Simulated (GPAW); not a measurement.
# Work function of Ge(111), 5 bilayers, H below, I above at several levels

Aim: the work function of both faces of Ge(111), 5 bilayers, H below, I above, and its spread over functionals and bases.

Method: GPAW, PAW setups; slab in vacuum, relaxation, in the first sound run; inputs show where later runs differ, in GPAW 26.7.0.

### Step 1. The starting structure

The cell holds 12 atoms: 1 H, 10 Ge and 1 I. Cell: a = 4.073 Å, b = 4.073 Å, c = 32.234 Å, α = 90.0°, β = 90.0°, γ = 120.0°. Vacuum lies along c.

### Step 2. Relaxing the atoms

Forces are removed first; all later runs use this geometry.

Contents of run.py:

```python
import json
import numpy as np
from ase import Atoms
from ase.constraints import FixAtoms
from ase.optimize import BFGS
from gpaw import GPAW, PW

slab = Atoms(
    ['H', 'Ge', 'Ge', 'Ge', 'Ge', 'Ge', 'Ge', 'Ge', 'Ge', 'Ge', 'Ge', 'I'],
    positions=[
        [0.00000, 0.00000, 7.00000],
        [0.00000, 0.00000, 8.56000],
        [0.00000, 2.35151, 9.39138],
        [0.00000, 2.35151, 11.88554],
        [2.03647, 1.17576, 12.71692],
        [2.03647, 1.17576, 15.21108],
        [0.00000, 0.00000, 16.04246],
        [0.00000, 0.00000, 18.53661],
        [0.00000, 2.35151, 19.36800],
        [0.00000, 2.35151, 21.86215],
        [2.03647, 1.17576, 22.69353],
        [2.03647, 1.17576, 25.23353]],
    cell=[[4.07294, 0.0, 0.0], [-2.03647, 3.52727, 0.0], [0.0, 0.0, 32.23353]],
    pbc=[True, True, False])

slab.calc = GPAW(mode=PW(500), xc='PBE', kpts={'size': (9, 9, 1), 'gamma': True},
                 occupations={'name': 'fermi-dirac', 'width': 0.1}, nbands='200%',
                 convergence={'density': 1e-05}, maxiter=200,
                 poissonsolver={'dipolelayer': 'xy'},
                 symmetry={'tolerance': 1e-3}, txt='slab.txt')
result = {}
slab.set_constraint(FixAtoms([]))
path = []
opt = BFGS(slab, maxstep=0.2)
opt.attach(lambda: path.append((slab.get_potential_energy(), slab.positions.tolist(), slab.get_forces().tolist())))
result['relaxed'] = bool(opt.run(fmax=0.03, steps=40))
result['path'] = path
energy = slab.get_potential_energy()
fermi = slab.calc.get_fermi_level()
v = slab.calc.get_electrostatic_potential().mean((0, 1)) - fermi
n = slab.calc.get_pseudo_density().mean((0, 1))
L = slab.cell[2, 2]
z = np.arange(len(v)) * L / len(v)
low, high = slab.positions[:, 2].min(), slab.positions[:, 2].max()
below, above = np.interp([low - 4.8, high + 4.8], z, v)
slopes = [np.interp(x, z, np.gradient(v, z)) for x in (low - 4.8, high + 4.8)]
eps = np.array([[slab.calc.get_eigenvalues(k, s) for k in range(len(slab.calc.get_ibz_k_points()))]
                for s in range(slab.calc.get_number_of_spins())]) - fermi
top, bottom = eps[eps < 0].max(), eps[eps > 0].min()
dipole = slab.get_dipole_moment()[2]
print(f'energy {energy:.4f} eV, Fermi level {fermi:.4f} eV, dipole {dipole:.5f} e A')
print(f'potential 4.8 A off the faces, from the Fermi level: lower {below:.4f} eV, upper {above:.4f} eV')
print(f'slope of the potential there: lower {slopes[0]:.5f}, upper {slopes[1]:.5f} eV/A')
print(f'nearest levels on the mesh: {top:.4f} and {bottom:.4f} eV')
print('magnetic moment', round(slab.get_magnetic_moment(), 3))
result.update(energy=energy, fermi=fermi, dipole=dipole, below=below, above=above, slopes=slopes, edges=[top, bottom],
              z=z.tolist(), v=v.tolist(), n=n.tolist(), positions=slab.positions.tolist(),
              forces=slab.get_forces(apply_constraint=False).tolist(), moments=slab.get_magnetic_moments().tolist())
json.dump(result, open('result.json', 'w'))
```

Run with:

```sh
OMP_NUM_THREADS=1 OPENBLAS_NUM_THREADS=1 python run.py
```

What it wrote:

```text
Step          Energy          fmax
BFGS:    0      -49.980335        0.446003
BFGS:    1      -49.984619        0.263146
BFGS:    2      -49.987720        0.128235
BFGS:    3      -49.988142        0.127755
BFGS:    4      -49.989106        0.071248
BFGS:    5      -49.989446        0.066537
BFGS:    6      -49.989744        0.052504
BFGS:    7      -49.989936        0.049671
BFGS:    8      -49.990064        0.023933
energy -49.9801 eV, Fermi level 1.4010 eV, dipole -0.03252 e A
potential 4.8 A off the faces, from the Fermi level: lower 4.2271 eV, upper 4.7649 eV
slope of the potential there: lower -0.00054, upper 0.00058 eV/A
nearest levels on the mesh: -0.0449 and 0.0092 eV
magnetic moment 0.0
```

The job ended after 44 min (1 thread of Arm Neoverse N1, shared host; peak memory 0.48 GiB).

Relaxation path:

| step | energy less that of the first step (eV) | largest force (eV/Å) |
| --- | --- | --- |
| 1 | 0.0000 | 0.4460 |
| 2 | -0.0043 | 0.2631 |
| 3 | -0.0073 | 0.1282 |
| 4 | -0.0077 | 0.1278 |
| 5 | -0.0086 | 0.0712 |
| 6 | -0.0089 | 0.0665 |
| 7 | -0.0093 | 0.0525 |
| 8 | -0.0095 | 0.0497 |
| 9 | -0.0097 | 0.0239 |

The atoms that moved most (Å):

| atom | dx | dy | dz | length |
| --- | --- | --- | --- | --- |
| Ge2 | 0.000 | 0.000 | 0.030 | 0.030 |
| H1 | 0.000 | 0.000 | 0.019 | 0.019 |
| Ge4 | 0.000 | 0.000 | -0.018 | 0.018 |
| Ge11 | 0.000 | 0.000 | -0.013 | 0.013 |
| Ge3 | 0.000 | 0.000 | -0.013 | 0.013 |
| Ge5 | 0.000 | 0.000 | -0.011 | 0.011 |
| Ge10 | 0.000 | 0.000 | 0.009 | 0.009 |
| Ge9 | 0.000 | 0.000 | 0.006 | 0.006 |

Numbers from this step:

| Property | Result |
| --- | --- |
| dipole along the normal | -0.03252 e·Å |
| levels nearest the Fermi level on the mesh | -0.04494, 0.009227 eV from the Fermi level |
| upper work function | 4.765 eV |
| lower work function | 4.227 eV |

Electrostatic potential energy of an electron (without an applied field's), less the Fermi level, planar mean against z:

| z (Å) | electrostatic potential energy of an electron (without an applied field's), less the Fermi level, planar mean (eV) |
| --- | --- |
| 0 | 4.50 |
| 1 | 4.23 |
| 2 | 4.23 |
| 3 | 4.23 |
| 4 | 4.23 |
| 5 | 4.22 |
| 6 | 4.09 |
| 7 | 2.13 |
| 8 | -2.31 |
| 9 | -12.6 |
| 10 | -1.89 |
| 11 | 0.658 |
| 12 | -12.5 |
| 13 | -7.59 |
| 14 | 1.97 |
| 15 | -9.43 |
| 16 | -12.4 |
| 17 | 1.22 |
| 18 | -3.15 |
| 19 | -11.9 |
| 20 | -1.89 |
| 21 | 0.500 |
| 22 | -12.9 |
| 23 | -7.31 |
| 24 | 2.48 |
| 25 | -11.5 |
| 26 | -0.0686 |
| 27 | 4.53 |
| 28 | 4.75 |
| 29 | 4.76 |
| 30 | 4.76 |
| 31 | 4.77 |
| 32 | 4.67 |

The pseudo valence density, planar mean oscillates, so the rows of the table below give means over windows of 1 Å about each position, cut where the curve ends. Its first 14 maxima inside the range that stand out by 2 % of the span (Å: e/Å³): 8.3: 0.194, 9.0: 0.352, 9.8: 0.210, 11.5: 0.198, 12.3: 0.362, 13.2: 0.196, 14.8: 0.207, 15.5: 0.342, 16.5: 0.206, 18.0: 0.202, 19.0: 0.357, 19.8: 0.204, 21.5: 0.205, 22.3: 0.358. Its first 14 minima: 8.4: 0.124, 9.4: 0.112, 10.6: 0.0967, 11.9: 0.112, 12.9: 0.119, 14.0: 0.0946, 15.2: 0.0974, 16.1: 0.1000, 17.3: 0.0944, 18.4: 0.107, 19.4: 0.102, 20.5: 0.0962, 21.9: 0.110, 22.8: 0.123.

The pseudo valence density, planar mean by z; means over each step:

| z (Å) | pseudo valence density, planar mean (e/Å³) |
| --- | --- |
| 4 | 2.5e-5 |
| 5 | 4.8e-4 |
| 6 | 0.00955 |
| 7 | 0.0782 |
| 8 | 0.152 |
| 9 | 0.219 |
| 10 | 0.154 |
| 11 | 0.137 |
| 12 | 0.217 |
| 13 | 0.165 |
| 14 | 0.114 |
| 15 | 0.177 |
| 16 | 0.210 |
| 17 | 0.128 |
| 18 | 0.153 |
| 19 | 0.220 |
| 20 | 0.151 |
| 21 | 0.137 |
| 22 | 0.218 |
| 23 | 0.162 |
| 24 | 0.134 |
| 25 | 0.205 |
| 26 | 0.181 |
| 27 | 0.0182 |
| 28 | 8.4e-4 |
| 29 | 3.9e-5 |
| 30 | 1.9e-6 |

The relaxation lowered the energy of the cell by 0.00966 eV (energies extrapolated to zero smearing; the optimiser's log prints free energies). The largest force left on a free atom is 0.024 eV/Å.

### Step 3. The slab's potential

The work function is the vacuum plateau of the electrostatic potential less the Fermi level; a dipole layer lets the two faces have plateaus of their own.

This step: GPAW, PAW setups; slab in vacuum (GPAW 26.7.0).

run.py, as its differences from that of step 2:

```diff
@@ -3,4 +3,2 @@
 from ase import Atoms
-from ase.constraints import FixAtoms
-from ase.optimize import BFGS
 from gpaw import GPAW, PW
@@ -10,14 +8,14 @@
     positions=[
-        [0.00000, 0.00000, 7.00000],
-        [0.00000, 0.00000, 8.56000],
-        [0.00000, 2.35151, 9.39138],
-        [0.00000, 2.35151, 11.88554],
-        [2.03647, 1.17576, 12.71692],
-        [2.03647, 1.17576, 15.21108],
-        [0.00000, 0.00000, 16.04246],
-        [0.00000, 0.00000, 18.53661],
-        [0.00000, 2.35151, 19.36800],
-        [0.00000, 2.35151, 21.86215],
-        [2.03647, 1.17576, 22.69353],
-        [2.03647, 1.17576, 25.23353]],
+        [0.00000, -0.00000, 7.01870],
+        [0.00000, -0.00000, 8.58996],
+        [0.00000, 2.35151, 9.37856],
+        [0.00000, 2.35151, 11.86779],
+        [2.03647, 1.17576, 12.70595],
+        [2.03647, 1.17576, 15.20534],
+        [-0.00000, 0.00000, 16.03827],
+        [-0.00000, -0.00000, 18.53560],
+        [0.00000, 2.35151, 19.37374],
+        [0.00000, 2.35151, 21.87155],
+        [2.03647, 1.17576, 22.68024],
+        [2.03647, 1.17576, 25.23551]],
     cell=[[4.07294, 0.0, 0.0], [-2.03647, 3.52727, 0.0], [0.0, 0.0, 32.23353]],
@@ -31,8 +29,2 @@
 result = {}
-slab.set_constraint(FixAtoms([]))
-path = []
-opt = BFGS(slab, maxstep=0.2)
-opt.attach(lambda: path.append((slab.get_potential_energy(), slab.positions.tolist(), slab.get_forces().tolist())))
-result['relaxed'] = bool(opt.run(fmax=0.03, steps=40))
-result['path'] = path
 energy = slab.get_potential_energy()
```

What it wrote:

```text
energy -49.9801 eV, Fermi level 1.4012 eV, dipole -0.03245 e A
potential 4.8 A off the faces, from the Fermi level: lower 4.2265 eV, upper 4.7649 eV
slope of the potential there: lower -0.00055, upper 0.00058 eV/A
nearest levels on the mesh: -0.0449 and 0.0092 eV
magnetic moment 0.0
```

The job ended after 9.7 min (1 thread; peak memory 0.46 GiB).

This step gave:

```yaml
dipole_along_the_normal: -0.03245 e·Å
levels_nearest_the_fermi_level_on_the_mesh: -0.04488, 0.009192 eV from the Fermi level
```

The electrostatic potential energy of an electron (without an applied field's), less the Fermi level, planar mean oscillates, so the rows of the table below give means over windows of 3.36 Å about each position, cut where the curve ends. Its maxima inside the range that stand out by 2 % of the span (Å: eV): 10.6: 1.95, 12.3: -11.8, 13.9: 1.97, 15.5: -12.0, 17.3: 1.96, 19.0: -11.9, 20.6: 1.90, 22.3: -12.3, 24.0: 2.50. Its minima: 8.7: -13.0, 12.0: -12.5, 12.6: -12.5, 15.3: -12.6, 15.9: -12.6, 18.6: -12.6, 19.3: -12.6, 22.0: -12.9, 22.5: -12.9, 25.2: -14.2.

The electrostatic potential energy of an electron (without an applied field's), less the Fermi level, planar mean by z; means over each step:

| z (Å) | electrostatic potential energy of an electron (without an applied field's), less the Fermi level, planar mean (eV) |
| --- | --- |
| 1.68 | 4.24 |
| 5.04 | 4.11 |
| 8.40 | -5.14 |
| 11.76 | -5.45 |
| 15.12 | -5.47 |
| 18.48 | -5.48 |
| 21.84 | -5.52 |
| 25.20 | -2.27 |
| 28.56 | 4.73 |
| 31.92 | 4.75 |

The pseudo valence density, planar mean oscillates, so the rows of the table below give means over windows of 1 Å about each position, cut where the curve ends. Its first 14 maxima inside the range that stand out by 2 % of the span (Å: e/Å³): 8.3: 0.194, 9.0: 0.352, 9.8: 0.210, 11.5: 0.198, 12.3: 0.362, 13.2: 0.196, 14.8: 0.207, 15.5: 0.342, 16.5: 0.206, 18.0: 0.202, 19.0: 0.357, 19.8: 0.204, 21.5: 0.205, 22.3: 0.358. Its first 14 minima: 8.4: 0.124, 9.4: 0.112, 10.6: 0.0967, 11.9: 0.112, 12.9: 0.119, 14.0: 0.0946, 15.2: 0.0974, 16.1: 0.1000, 17.3: 0.0944, 18.4: 0.107, 19.4: 0.102, 20.5: 0.0962, 21.9: 0.110, 22.8: 0.123.

Table of pseudo valence density, planar mean by z; means over each step:

(Unchanged from step 2.)

The potential is flat to 5.8e-4 eV/Å where it is read, so the vacuum is wide enough.

### Step 4. Self-consistent run: xc = "RPBE"

The same geometry under RPBE, to see how far the functional moves the levels against the vacuum.

run.py, as its differences from that of step 3:

```diff
@@ -23,3 +23,3 @@
 
-slab.calc = GPAW(mode=PW(500), xc='PBE', kpts={'size': (9, 9, 1), 'gamma': True},
+slab.calc = GPAW(mode=PW(500), xc='RPBE', kpts={'size': (9, 9, 1), 'gamma': True},
                  occupations={'name': 'fermi-dirac', 'width': 0.1}, nbands='200%',
```

What it wrote:

```text
energy -46.3698 eV, Fermi level 1.5185 eV, dipole -0.03155 e A
potential 4.8 A off the faces, from the Fermi level: lower 4.1455 eV, upper 4.6721 eV
slope of the potential there: lower -0.00055, upper 0.00059 eV/A
nearest levels on the mesh: -0.0730 and 0.0530 eV
magnetic moment 0.0
```

Elapsed: 9.7 min, on 1 thread; peak memory 0.46 GiB.

This step gave:

```yaml
dipole_along_the_normal: -0.03155 e·Å
levels_nearest_the_fermi_level_on_the_mesh: -0.07299, 0.05304 eV from the Fermi level
upper_work_function: 4.672 eV
lower_work_function: 4.146 eV
```

Table of electrostatic potential energy of an electron (without an applied field's), less the Fermi level, planar mean by z:

| z (Å) | electrostatic potential energy of an electron (without an applied field's), less the Fermi level, planar mean (eV) |
| --- | --- |
| 0 | 4.41 |
| 1 | 4.15 |
| 2 | 4.15 |
| 3 | 4.15 |
| 4 | 4.14 |
| 5 | 4.14 |
| 6 | 4.01 |
| 7 | 2.04 |
| 8 | -2.46 |
| 9 | -12.7 |
| 10 | -2.05 |
| 11 | 0.498 |
| 12 | -12.6 |
| 13 | -7.74 |
| 14 | 1.81 |
| 15 | -9.57 |
| 16 | -12.5 |
| 17 | 1.07 |
| 18 | -3.29 |
| 19 | -12.0 |
| 20 | -2.04 |
| 21 | 0.355 |
| 22 | -13.0 |
| 23 | -7.45 |
| 24 | 2.36 |
| 25 | -11.5 |
| 26 | -0.151 |
| 27 | 4.44 |
| 28 | 4.66 |
| 29 | 4.67 |
| 30 | 4.67 |
| 31 | 4.67 |
| 32 | 4.58 |

The pseudo valence density, planar mean oscillates, so the rows of the table below give means over windows of 1 Å about each position, cut where the curve ends. Its first 14 maxima inside the range that stand out by 2 % of the span (Å: e/Å³): 8.3: 0.194, 9.0: 0.351, 9.8: 0.209, 11.5: 0.198, 12.3: 0.361, 13.2: 0.196, 14.8: 0.206, 15.5: 0.341, 16.5: 0.205, 18.0: 0.201, 19.0: 0.356, 19.8: 0.203, 21.5: 0.204, 22.3: 0.358. Its first 14 minima: 8.4: 0.125, 9.4: 0.112, 10.6: 0.0968, 11.9: 0.113, 12.9: 0.119, 14.0: 0.0948, 15.2: 0.0984, 16.1: 0.101, 17.3: 0.0946, 18.4: 0.108, 19.4: 0.103, 20.5: 0.0963, 21.9: 0.111, 22.8: 0.123.

Table of pseudo valence density, planar mean by z; means over each step:

z (Å), pseudo valence density, planar mean (e/Å³) and a bar:
```
        4      0.000 
        5      0.001 
        6      0.010 #
        7      0.079 ###########
        8      0.152 #####################
        9      0.220 ##############################
       10      0.154 #####################
       11      0.137 ###################
       12      0.217 ##############################
       13      0.165 ######################
       14      0.114 ###############
       15      0.177 ########################
       16      0.210 #############################
       17      0.128 #################
       18      0.153 #####################
       19      0.221 ##############################
       20      0.151 ####################
       21      0.137 ###################
       22      0.218 ##############################
       23      0.162 ######################
       24      0.134 ##################
       25      0.205 ############################
       26      0.181 #########################
       27      0.018 ##
       28      0.001 
       29      0.000 
       30      0.000
```

Force by atom:

| atom | x (eV/Å) | y (eV/Å) | z (eV/Å) | size |
| --- | --- | --- | --- | --- |
| H1 | 0.000 | 0.000 | -0.075 | 0.075 |
| Ge2 | 0.000 | 0.000 | -0.047 | 0.047 |
| Ge3 | 0.000 | 0.000 | 0.004 | 0.004 |
| Ge4 | 0.000 | 0.000 | 0.022 | 0.022 |
| Ge5 | 0.000 | 0.000 | -0.010 | 0.010 |
| Ge6 | 0.000 | 0.000 | -0.024 | 0.024 |
| Ge7 | 0.000 | 0.000 | -0.006 | 0.006 |
| Ge8 | 0.000 | 0.000 | -0.002 | 0.002 |
| Ge9 | 0.000 | 0.000 | -0.011 | 0.011 |
| Ge10 | 0.000 | 0.000 | 0.000 | 0.000 |
| Ge11 | 0.000 | 0.000 | -0.007 | 0.007 |
| I12 | 0.000 | 0.000 | 0.155 | 0.155 |

The upper face's work function is 4.672 eV, against 4.765 eV in the first plane-wave PBE run at this geometry.

### Step 5. Self-consistent run: xc = "vdW-DF2"

The same geometry under vdW-DF2, to see how far the functional moves the levels against the vacuum (the van der Waals functionals take revPBE setups).

run.py, as its differences from that of step 4:

```diff
@@ -23,3 +23,3 @@
 
-slab.calc = GPAW(mode=PW(500), xc='RPBE', kpts={'size': (9, 9, 1), 'gamma': True},
+slab.calc = GPAW(mode=PW(500), xc='vdW-DF2', kpts={'size': (9, 9, 1), 'gamma': True},
                  occupations={'name': 'fermi-dirac', 'width': 0.1}, nbands='200%',
```

What it wrote:

```text
energy -776.0804 eV, Fermi level 1.2312 eV, dipole -0.01439 e A
potential 4.8 A off the faces, from the Fermi level: lower 4.8027 eV, upper 5.1141 eV
slope of the potential there: lower -0.00532, upper 0.00431 eV/A
nearest levels on the mesh: -0.0133 and 0.1104 eV
magnetic moment 0.0
```

Elapsed: 59 min, on 1 thread; peak memory 0.94 GiB.

This step gave:

```
dipole along the normal                    : -0.01439 e·Å
levels nearest the Fermi level on the mesh : -0.01326, 0.1104 eV from the Fermi level
upper work function                        : 5.114 eV
lower work function                        : 4.803 eV
```

The upper face's work function is 5.114 eV, against 4.765 eV in the first plane-wave PBE run at this geometry.

### Step 6. OptPBE vdW: xc = "optPBE-vdW"

The same geometry under optPBE-vdW, to see how far the functional moves the levels against the vacuum (the van der Waals functionals take revPBE setups).

run.py, as its differences from that of step 5:

```diff
@@ -23,3 +23,3 @@
 
-slab.calc = GPAW(mode=PW(500), xc='vdW-DF2', kpts={'size': (9, 9, 1), 'gamma': True},
+slab.calc = GPAW(mode=PW(500), xc='optPBE-vdW', kpts={'size': (9, 9, 1), 'gamma': True},
                  occupations={'name': 'fermi-dirac', 'width': 0.1}, nbands='200%',
```

What it wrote:

```text
energy -178.3896 eV, Fermi level 1.2960 eV, dipole -0.02695 e A
potential 4.8 A off the faces, from the Fermi level: lower 4.4878 eV, upper 4.9565 eV
slope of the potential there: lower -0.00056, upper 0.00062 eV/A
nearest levels on the mesh: -0.0426 and 0.0116 eV
magnetic moment 0.0
```

Elapsed: 14 min, on 1 thread; peak memory 0.93 GiB.

Numbers from this step:

* dipole along the normal: -0.02695 e·Å
* levels nearest the Fermi level on the mesh: -0.04262, 0.01156 eV from the Fermi level
* upper work function: 4.956 eV
* lower work function: 4.488 eV

The upper face's work function is 4.956 eV, against 4.765 eV in the first plane-wave PBE run at this geometry.

### Step 7. Self-consistent run: xc = "LDA"

The same geometry under LDA, to see how far the functional moves the levels against the vacuum.

run.py, as its differences from that of step 6:

```diff
@@ -23,3 +23,3 @@
 
-slab.calc = GPAW(mode=PW(500), xc='optPBE-vdW', kpts={'size': (9, 9, 1), 'gamma': True},
+slab.calc = GPAW(mode=PW(500), xc='LDA', kpts={'size': (9, 9, 1), 'gamma': True},
                  occupations={'name': 'fermi-dirac', 'width': 0.1}, nbands='200%',
```

What it wrote:

```text
energy -56.9189 eV, Fermi level 1.1042 eV, dipole -0.03839 e A
potential 4.8 A off the faces, from the Fermi level: lower 4.4088 eV, upper 5.0234 eV
slope of the potential there: lower -0.00054, upper 0.00058 eV/A
nearest levels on the mesh: -0.0001 and 0.0762 eV
magnetic moment 0.0
```

Run time: 14 min. Hardware: 1 thread; peak memory 0.46 GiB.

This step gave:

- dipole along the normal: -0.03839 e·Å
- levels nearest the Fermi level on the mesh: -8.02e-5, 0.07619 eV from the Fermi level
- upper work function: 5.023 eV
- lower work function: 4.409 eV

The upper face's work function is 5.023 eV, against 4.765 eV in the first plane-wave PBE run at this geometry.

(Continued in part 2 of 2.)

[Logs are printed without paths, hosts, clocks, repeated set-up lines and the standing remarks that a program may print on its own settings, such as how far it seeks lower states.]

[Hosts, paths, dates, database ids (printed as entryN), source tags and the programs' standing remarks are cut or masked in the printed files.]
